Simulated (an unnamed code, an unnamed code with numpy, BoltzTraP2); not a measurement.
## Rb3TeBr (invented, antiperovskite type): Seebeck coefficient, 600 K against p-type doping, fitted and tested on a withheld row

System: Rb3TeBr (invented, antiperovskite type), 1 Br, 1 Te and 3 Rb in the cell, space group Pm-3m. Cell as run: a = 6.916, b = 6.916, c = 6.916 Å, angles 90.0, 90.0, 90.0°, 5 atoms. From the study “Rb3TeBr (invented, antiperovskite type): band edges, effective masses and transport”.

Method: DFT PBE, scalar-relativistic, plane waves, PAW (unnamed code). Settings shared by all rows: cutoff 420 eV. The valence top is 3-fold degenerate, so holes have several branches whose masses depend on direction. Spin–orbit coupling, left out here, would split a branch off, which lowers the hole density of states and the p-type Seebeck coefficient. Semilocal functionals usually give gaps that are too small, and light masses that are too light along with them. Spin–orbit coupling is left out, which can shift and split bands of the heavier elements. The structure was built on a prototype and is not known to exist; its stability against other structures was not tested.

Boltzmann transport in rigid bands with a constant relaxation time, without phonon drag. Mean of the diagonal.

Computed values, one withheld:

| p-type doping (cm⁻³) | Seebeck coefficient, 600 K (μV/K) |
| --- | --- |
| 1.000e17 | 981.5 |
| 1.000e18 | 783.1 |
| 3.000e18 | 688.4 |
| 1.000e19 | 584.7 |
| 3.000e19 | 490.1 |
| 1.000e20 | ? |
| 3.000e20 | 292.2 |
| 1.000e21 | 189.1 |

**Question.** Fit the rows given and predict the Seebeck coefficient, 600 K at p-type doping = 1.000e20 cm⁻³.

**Law.** For a non-degenerate semiconductor the Seebeck coefficient moves by (k/e) ln 10 = 198 μV/K for each decade of carriers, a straight line in log10 n. Only rows with |S| over 200 μV/K (a picked bound, near the onset of degeneracy) and past any maximum of |S| are used. In symbols, S = c0 + c1 log10 n, with Seebeck coefficient, 600 K in μV/K.

**Fit.** Least squares on 6 rows: the means are 18.7385 for log10 n and 636.667 for the value; the sums about the means are Sxx = 7.27229 and Sxy = -1441.85. So c1 = Sxy/Sxx = -198.266 and c0 = 636.667 − c1 × 18.7385 = 4351.87.

| p-type doping (cm⁻³) | log10 n | computed | fit | computed − fit |
| --- | --- | --- | --- | --- |
| 1.000e17 | 17 | 981.5 | 981.35 | 0.15 |
| 1.000e18 | 18 | 783.1 | 783.08 | 0.02 |
| 3.000e18 | 18.477 | 688.4 | 688.51 | -0.11 |
| 1.000e19 | 19 | 584.7 | 584.82 | -0.12 |
| 3.000e19 | 19.477 | 490.1 | 490.24 | -0.14 |
| 3.000e20 | 20.477 | 292.2 | 291.98 | 0.22 |

The slope is -198 μV/K a decade, 100 % of the non-degenerate 198.

**Prediction.** At p-type doping = 1.000e20 cm⁻³, log10 n = 20, so the law predicts 386.55 μV/K. The computed value is 386.5 μV/K, within one unit of its last digit of the prediction. The row lies between fitted rows, so this is an interpolation. The miss is of the size of the rounding of the printed values.

Measured cost of this study's runs, whether or not they are used above (unnamed code, PBE, Rb3TeBr, 5 atoms, k-mesh 4×4×4, cutoff 420 eV), all on 4 threads of Intel Xeon Platinum 8488C (Sapphire Rapids), shared host:

| run | dense mesh | runs | wall time |
| --- | --- | --- | --- |
| SCF | – | 1 | 1.7 s |
| cell relaxation | – | 3 | 2.6 to 10 s each |
| SCF, dense-mesh levels and bands, from a saved state | 8×8×8 | 1 | 5.4 s |
| SCF and states at listed k-points, from a saved state | – | 1 | 9.4 s |

[Hosts, paths, dates, database ids (printed as entryN), source tags and the programs' standing remarks are cut or masked in the printed files.]
